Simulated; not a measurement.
# SnSSe/SnSSe (1T multilayer): band gap by G0W0 on PBE

Wanted: the gap of SnSSe/SnSSe (1T multilayer) with a many-body correction, and the time that it takes.

Program: an electronic-structure code. Level of theory: PBE, then G0W0 on it, plane waves, PAW. Results are calculated unless marked as measured.

This is a report of a sequence of runs, with most program output left out.

### Step 1. The structure

The cell holds 6 atoms: 2 Sn, 2 S and 2 Se. Its edges and angles: a = 3.785 Å, b = 3.785 Å, c = 45.300 Å, α = 90.0°, β = 90.0°, γ = 120.0°. Regions: layer 1 (SnSSe), 3 atoms (1 Sn, 1 S and 1 Se); layer 2 (SnSSe), 3 atoms (1 Sn, 1 S and 1 Se). Vacuum lies along c.

The start is a generated structure, not a measured one. At the settings of the band run the largest force is still 0.10 eV/Å. The Coulomb interaction is cut off across the vacuum.

### Step 2. Relaxing the structure

The structure is relaxed first.

This step: DFT, PBE-D3(BJ), plane waves, PAW; PAW set soft_1.

The input, input.yaml:

```yaml
crystal:
  lattice:
    - [3.785, 0.0, 0.0]
    - [-1.8925, 3.2779061533, 0.0]
    - [0.0, 0.0, 45.3]
  atoms:
    - { symbol: Sn, position: [0.0, 0.0, 0.4332229581] }
    - { symbol: S, position: [0.3333333333, 0.6666666667, 0.4663355408] }
    - { symbol: Se, position: [0.6666666667, 0.3333333333, 0.4001103752] }
    - { symbol: Sn, position: [0.0, 0.0, 0.5667770419] }
    - { symbol: S, position: [0.3333333333, 0.6666666667, 0.5998896248] }
    - { symbol: Se, position: [0.6666666667, 0.3333333333, 0.5336644592] }
  periodic: [true, true, false]
kpoints:
  mp_grid: { grid: [6, 6, 1] }
hamiltonian:
  xc: pbe
  dispersion: d3bj
  pseudopotentials: { kind: paw, paw: { folder: soft_1 } }
scf:
  occupations: { method: fermi_dirac, width: 0.02 }
relax:
  f_tol: 0.01
  max_steps: 100
  cell: {}
```

The run is started by

```sh
$ dft run input.yaml --threads 4 --pin off --max-ram 17510MiB --backend cpu --events-out ev --progress --plain --runs-dir out
```

It took 38 s on 4 threads of Arm Neoverse V1, shared host; peak memory 0.95 GiB; 2.4 min of CPU time.

Step by step:

```tsv
step	energy less that of the first step (eV)	largest force component (eV/Å)	volume (Å³)
1	0.0000	1.3572	562.03
2	0.1289	1.7292	550.83
3	-0.1312	0.0832	556.95
4	-0.1328	0.1175	551.89
5	-0.1334	0.1248	553.95
6	-0.1358	0.0066	552.81
7*	-0.1356	0.0064	552.81
```

Relaxation steps marked * repeat the geometry before them on a plane-wave basis chosen anew for their cell, so energy and pressure can jump there. Relaxation step 2 was tried and not accepted.

The run keeps the 6 symmetry operations that it works with, so distortions that break them were not tested.

```tsv
cell as run	before	after	change
a (Å)	3.785	3.754	-0.8 %
b (Å)	3.785	3.754	-0.8 %
```

The atoms that moved most (Å, along periodic axes as changes of fractional coordinates times the final cell, across vacuum about the mean position):

```tsv
atom	dx	dy	dz	length
Se6	0.000	0.000	-0.136	0.136
Sn1	0.000	0.000	0.125	0.125
S2	0.000	0.000	0.085	0.085
S5	0.000	0.000	-0.062	0.062
Sn4	0.000	0.000	-0.022	0.022
Se3	0.000	0.000	0.010	0.010
```

Final coordinates:

```cif
data_structure
_symmetry_space_group_name_H-M 'P 1'
_symmetry_Int_Tables_number 1
_cell_length_a 3.7538
_cell_length_b 3.7538
_cell_length_c 45.3000
_cell_angle_alpha 90.000
_cell_angle_beta 90.000
_cell_angle_gamma 120.000
_cell_volume 552.81
loop_
_atom_site_label
_atom_site_type_symbol
_atom_site_fract_x
_atom_site_fract_y
_atom_site_fract_z
_atom_site_occupancy
Sn1 Sn 0.00000 0.00000 0.43598 1
S2 S 0.33333 0.66667 0.46821 1
Se3 Se 0.66667 0.33333 0.40033 1
Sn4 Sn 0.00000 0.00000 0.56629 1
S5 S 0.33333 0.66667 0.59852 1
Se6 Se 0.66667 0.33333 0.53067 1
```

### Step 3. Bands along the symmetry lines

Levels along a band path and on the mesh show where this functional puts the band edges.

This step: DFT, PBE, plane waves, PAW; PAW set soft_1.

The cell differs from the one that the last finished run ended in (c 45.300 → 41.200 Å).

The input, input.yaml:

```yaml
crystal:
  lattice:
    - [3.7538107982, 0.0, 0.0]
    - [-1.8769053991, 3.2508955122, 0.0]
    - [0.0, 0.0, 41.2]
  atoms:
    - { symbol: Sn, position: [0.0, 0.0, 0.4302469674] }
    - { symbol: S, position: [0.3333333333, 0.6666666667, 0.4656831609] }
    - { symbol: Se, position: [0.6666666667, 0.3333333333, 0.391043092] }
    - { symbol: Sn, position: [0.0, 0.0, 0.5735173922] }
    - { symbol: S, position: [0.3333333333, 0.6666666667, 0.608956908] }
    - { symbol: Se, position: [0.6666666667, 0.3333333333, 0.5343560143] }
  periodic: [true, true, false]
kpoints:
  mp_grid: { grid: [6, 6, 1] }
  band_path:
    path:
      - [0, 0, 0]
      - [0.5, 0, 0]
      - [0.3333333333333, 0.3333333333333, 0]
      - [0, 0, 0]
    npoints: 10
hamiltonian:
  xc: pbe
  pseudopotentials: { kind: paw, paw: { folder: soft_1 } }
scf:
  occupations: { method: fermi_dirac, width: 0.02 }
  n_extra_bands: 6
output:
  eigenvalues: true
  forces: true
  stress: true
  write_density: true
  write_potential: true
  elf: true
  volumetric_format: npy
```

Wall time 17 s (4 threads); peak memory 1 GiB; 66 s of CPU time.

Numbers from this step:

| Item | Value |
| --- | --- |
| filled bands | 36 |
| gap | 0.8119 eV |
| valence top at | k = (0.050, 0.000, 0.000) |
| conduction bottom at | M |
| least direct gap | 1.180 eV |
| cell height | 41.2 Å |
| thickness between outer atoms | 8.978 Å |
| ionisation potential (top face) | 6.382 eV |
| electron affinity (top face) | 5.570 eV |

Over mesh and path the gap is 0.812 eV, from k = (0.050, 0.000, 0.000) to k = (0.500, 0.000, 0.000). The least direct gap found is 1.180 eV, at k = (0.500, 0.000, 0.000).

The electronic bands at the labelled points (eV, zero at the top of the highest nominally filled band):

```tsv
point	band 33	band 34	band 35	band 36	band 37	band 38	band 39	band 40
Γ	-0.17	-0.17	0.00	0.00	1.42	2.21	3.13	3.40
halfway	-1.26	-0.48	-0.41	-0.14	1.69	2.13	4.07	4.50
M	-1.13	-0.78	-0.68	-0.37	0.81	1.12	4.00	4.30
halfway	-1.29	-1.18	-0.80	-0.58	1.54	1.77	4.89	5.10
K	-1.46	-1.30	-0.73	-0.61	1.58	2.25	4.99	5.10
halfway	-1.24	-1.12	-0.64	-0.28	2.11	2.31	4.74	4.93
Γ	-0.17	-0.17	0.00	0.00	1.42	2.21	3.13	3.40
```

Electrostatic potential energy in the ca plane at fractional y = 0.000, with atoms of Sn within 0.2 Å of it. With pseudopotentials it is smooth inside the atoms' cores, unlike the true potential.

Values in eV, 6 rows by 16 columns, each cell a mean:
```
  0   0   0   0  -1  -2 -20 -19 -16  -2  -1  -3 -22 -20 -13  -1
  0   0   0   0  -1  -4  -9 -19  -7  -2  -1  -4 -10 -18  -6  -1
  0   0   0   0  -1  -7  -6  -5  -6  -4  -2  -7  -5  -4  -6  -3
  0   0   0   0  -1  -6  -6  -6  -6  -3  -2  -6  -6  -6  -5  -2
  0   0   0   0  -1  -3 -12 -27  -9  -2  -1  -3 -14 -26  -7  -1
  0   0   0   0  -1  -2 -21 -10 -18  -2  -1  -3 -22 -12 -15  -1
```
Columns run along c (16.0 Å, from fractional 0.25 to 0.64 of the cell; values clipped at the 3rd and 97th percentile), rows up along a (3.8 Å). Atoms in or near the plane, at fractional coordinates: Sn at (0.43, 0.00), Sn at (0.57, 0.00).

Valence density in the ca plane at fractional y = 0.000, with atoms of Sn within 0.2 Å of it. It is the smooth field of the valence electrons, not physical close to the nuclei.

Ten steps, logarithmic in the rise over the least value, from '0' (0 e/Å³) to '9' (12 e/Å³), each cell a mean:
```
00000000000000001368985210000000125898631000
00000000000000011246763211000001123566421100
00000000000000122223332221100011222333222110
00000000000001222222122222100112222212222210
00000000000001233221112222110122322111222211
00000000000001222221112222110122322111222211
00000000000001122222222221100112222222222210
00000000000000112234543211000011123454321100
00000000000000011257874210000001124787521000
00000000000000001369995210000000125899631000
```
Columns run along c (16.0 Å, from fractional 0.25 to 0.64 of the cell), rows up along a (3.8 Å). Atoms in or near the plane, at fractional coordinates: Sn at (0.43, 0.00), Sn at (0.57, 0.00).

### Step 4. G0W0 on the 6×6×1 mesh

G0W0 replaces the xc potential by a self-energy built once from the orbitals of the start. Levels are corrected in the window of bands that the input names, at points of the mesh.

This step: G0W0 on PBE, plane waves, PAW; PAW set soft_1.

input.yaml, the sections that differ from step 3:

```yaml
kpoints:
  mp_grid: { grid: [6, 6, 1] }
scf:
  occupations: { method: fixed }
  convergence: { dr2_threshold: 1.0e-10 }
gw:
  n_empty_bands: 598
  ecut_chi: 65.0
  qp_bands: [v2, c2]
  qp_kpoints: band_edges
  screening: { model: contour_deformation }
# crystal, hamiltonian: as in step 3
# output: removed
```

Elapsed: 19 min, on 4 threads; peak memory 8.1 GiB.

This step gave:

```
bands summed                                    : 634
plane waves in the screening matrix             : 637
q-points in the mesh                            : 36
G0W0 gap over the corrected points              : 1.632 eV
k of the valence top                            : 0, 0, 0
k of the conduction bottom                      : 0, -0.5, 0
starting gap on the mesh                        : 0.8123 eV
Z at the valence top                            : 0.7273
Z at the conduction bottom                      : 0.7498
least direct G0W0 gap over the corrected points : 2.007 eV
```

Over 6 of 7 irreducible mesh points the G0W0 gap is 1.632 eV, from k = Γ to k = (0.000, -0.500, 0.000). The PBE gap of this run on the mesh is 0.812 eV. The two states that bound the G0W0 gap lie that far apart at the start, so the correction of the gap is 1.632 − 0.812 = +0.820 eV. The program's warnings for this run: metallic iterate.

Labels follow the order of the start: v1 is the top filled band, c1 the lowest empty one; levels that stay degenerate share a row, the window can cut a multiplet, doubted levels are not marked in this list, bands outside the window were not corrected, and the list may be a part of the corrected levels. Levels before and after the correction, in eV, zero at the valence-band top of each column:

```tsv
	conduction bottom	valence top
Kohn-Sham	0.81	0.00
G0W0	1.63	0.00
```

```tsv
	level	occupation	energy (eV)
Kohn-Sham	Γ v2-v1	2	0.000
Kohn-Sham	Γ c1	0	1.416
Kohn-Sham	Γ c2	0	2.209
Kohn-Sham	(0 -0.5 0) v2	2	-0.678
Kohn-Sham	(0 -0.5 0) v1	2	-0.368
Kohn-Sham	(0 -0.5 0) c1	0	0.812
Kohn-Sham	(0 -0.5 0) c2	0	1.124
G0W0	Γ v2-v1	2	0.000
G0W0	Γ c1	0	2.286
G0W0	Γ c2	0	3.144
G0W0	(0 -0.5 0) v2	2	-0.701
G0W0	(0 -0.5 0) v1	2	-0.375
G0W0	(0 -0.5 0) c1	0	1.632
G0W0	(0 -0.5 0) c2	0	1.955
```

The parts of the quasiparticle energy for the two states that bound the G0W0 gap, in eV on the run's own scale (QP = start + Σx + Σc − Vxc, with Σc at the quasiparticle energy):

```tsv
edge	k	band	start	Σx	Σc	Vxc	Z	QP
valence top	Γ	35	−6.116	−17.638	1.727	−15.568	0.727	−6.460
conduction bottom	(0.000, -0.500, 0.000)	37	−5.304	−10.928	−2.776	−14.180	0.750	−4.828
```

### Step 5. Spin-orbit coupling

This run has two-component orbitals with spin-orbit coupling.

This step: DFT, PBE with spin-orbit coupling, plane waves, PAW; PAW set soft_1.

input.yaml, as its differences from that of step 4:

```diff
@@ -15,13 +15,21 @@
   mp_grid: { grid: [6, 6, 1] }
+  band_path:
+    path:
+      - [0.0, 0.0, 0.0]
+      - [0.5, 0.0, 0.0]
+      - [0.3333333333, 0.3333333333, 0.0]
+      - [0.05, 0.0, 0.0]
+    npoints: 1
 hamiltonian:
   xc: pbe
-  pseudopotentials: { kind: paw, paw: { folder: soft_1 } }
+  pseudopotentials: { kind: paw_fr, paw: { folder: soft_1 } }
 scf:
-  occupations: { method: fixed }
-  convergence: { dr2_threshold: 1.0e-10 }
-gw:
-  n_empty_bands: 598
-  ecut_chi: 65.0
-  qp_bands: [v2, c2]
-  qp_kpoints: band_edges
-  screening: { model: contour_deformation }
+  occupations: { method: fermi_dirac, width: 0.02 }
+  n_extra_bands: 12
+magnetization:
+  noncollinear: true
+  spin_orbit: true
+output:
+  eigenvalues: true
+  forces: true
+  stress: true
```

The job ended after 62 s (4 threads; peak memory 3.1 GiB; 4.1 min of CPU time).

This step gave:

```yaml
gap: 0.6787 eV
valence_top_at: Γ
conduction_bottom_at: M
least_direct_gap: 1.179 eV
cell_height: 41.2 Å
thickness_between_outer_atoms: 8.978 Å
ionisation_potential_top_face: 6.245 eV
electron_affinity_top_face: 5.566 eV
```

Over mesh and listed points the gap is 0.679 eV, from k = Γ to k = (0.500, 0.000, 0.000). The least direct gap found is 1.179 eV, at k = (0.500, 0.000, 0.000). PBE+SOC against PBE: 0.679 − 0.812 = −0.133 eV. Mesh, set of files and cutoff are the same, but the valence top lies at another k point, so this need not be the shift of one pair of states. The spin-orbit run sees mesh and listed points alone, so its gap is an upper bound: the coupling can move an edge off these points, the more so as this crystal has no centre of inversion, and the change over the zone, its sign included where it is small, is not known.

### Step 6. Side by side

Each gap is the least one over the points named; times are wall times on shared hosts, not benchmarks. A G0W0 time includes the run's own self-consistent start. Runs with listed points see these and the mesh alone, so an edge that moves elsewhere is missed. Rows marked * are further runs, not shown as steps, whose inputs differ from the G0W0 step on the same start in the columns given; solver thresholds can differ too. Symmetry makes (0.500, 0.000, 0.000) and (0.000, -0.500, 0.000) one point.

```tsv
level	mesh	files, cutoff	bands summed, screening	points	gap (eV)	valence top	conduction bottom	least direct gap (eV)	time
PBE	6×6×1	soft_1 PAW, 420 eV	-	mesh and path	0.812	(0.050, 0.000, 0.000)	(0.500, 0.000, 0.000)	1.180	17 s
PBE+SOC	6×6×1	soft_1 PAW, 420 eV	-	mesh and listed points	0.679	Γ	(0.500, 0.000, 0.000)	1.179	62 s
G0W0@PBE*	6×6×1	soft_1 PAW, 420 eV	282, 36 eV	6 of 7 irreducible mesh points	1.612	Γ	(0.000, -0.500, 0.000)	2.011	3.2 min
G0W0@PBE	6×6×1	soft_1 PAW, 420 eV	634, 65 eV	6 of 7 irreducible mesh points	1.632	Γ	(0.000, -0.500, 0.000)	2.007	19 min
```

### Step 7. Outcome

- PBE gap over mesh and path: 0.812 eV, from k = (0.050, 0.000, 0.000) to k = (0.500, 0.000, 0.000)
- G0W0@PBE gap over 6 of 7 irreducible mesh points: 1.632 eV, from k = Γ to k = (0.000, -0.500, 0.000)
- PBE+SOC gap over mesh and listed points: 0.679 eV
- GW settings: 6×6×1 mesh, 598 empty bands, screening to 65 eV, PAW set soft_1 files
- known limits: finite bands, screening cutoff and k mesh; no spin-orbit coupling in G0W0; screening cutoff under 40 eV in some runs

What this shows: Over 6 of 7 irreducible mesh points the G0W0 gap is 1.632 eV, from k = Γ to k = (0.000, -0.500, 0.000). The PBE gap of this run on the mesh is 0.812 eV. The two states that bound the G0W0 gap lie that far apart at the start, so the correction of the gap is 1.632 − 0.812 = +0.820 eV. The valence state moves by −6.460 − (−6.116) = −0.344 eV and the conduction state by −4.828 − (−5.304) = +0.476 eV, on the run's own scale; with 282 bands the edge states move by −0.055 and +0.744 eV, so the split between the edges depends on the bands and cutoff. Over mesh and path, PBE puts the valence top at k = (0.050, 0.000, 0.000), which is no corrected point. The start's gap on the mesh of the G0W0 run, 0.812 eV, is no wider than the 0.812 eV found there, so it is not shown that this mesh misses an edge. Levels at other points were not corrected, so a lower G0W0 gap elsewhere in the zone is not ruled out. From 282 bands and 36 eV to 634 bands and 65 eV the gap moves by 1.632 − 1.612 = +0.020 eV; bands and screening cutoff rise together, so their parts are not told apart. Two runs can't test a law of convergence, so the limit is not known. PBE+SOC against PBE: 0.679 − 0.812 = −0.133 eV. Mesh, set of files and cutoff are the same, but the valence top lies at another k point, so this need not be the shift of one pair of states. The spin-orbit run sees mesh and listed points alone, so its gap is an upper bound: the coupling can move an edge off these points, the more so as this crystal has no centre of inversion, and the change over the zone, its sign included where it is small, is not known. What spin-orbit coupling does to the G0W0 levels was not computed, so no sum with the G0W0 gap is formed. For the G0W0 step: the program's warnings for this run: metallic iterate. For the further run with 282 bands on the 6×6×1 mesh, the program warns: metallic iterate. The G0W0 runs are scalar-relativistic. No pair of G0W0 runs that differ in the mesh alone is shown (6×6×1 is a supercell whose nearest images lie 23 Å apart), so the error from the mesh is not known here. G0W0 is shown with one set of atomic data (soft_1 PAW), so the error from the files is not known here. A screening cutoff under 40 eV is crude: G0W0@PBE with 282 bands at 36 eV.

[Paths, hosts, dates, memory and timing lines, banners, echoed tables and standing remarks are left out of the program output.]

[Logs are printed without paths, hosts, clocks, repeated set-up lines and the standing remarks that a program may print on its own settings, such as how far it seeks lower states.]

[Runs of the session that timed out or met a known fault of the program may be left out.]

[Cells called generated may have been cut or substituted from an entry of the Crystallography Open Database or the Materials Project.]

[Hosts, paths, dates, database ids (printed as entryN), source tags and the programs' standing remarks are cut or masked in the printed files.]
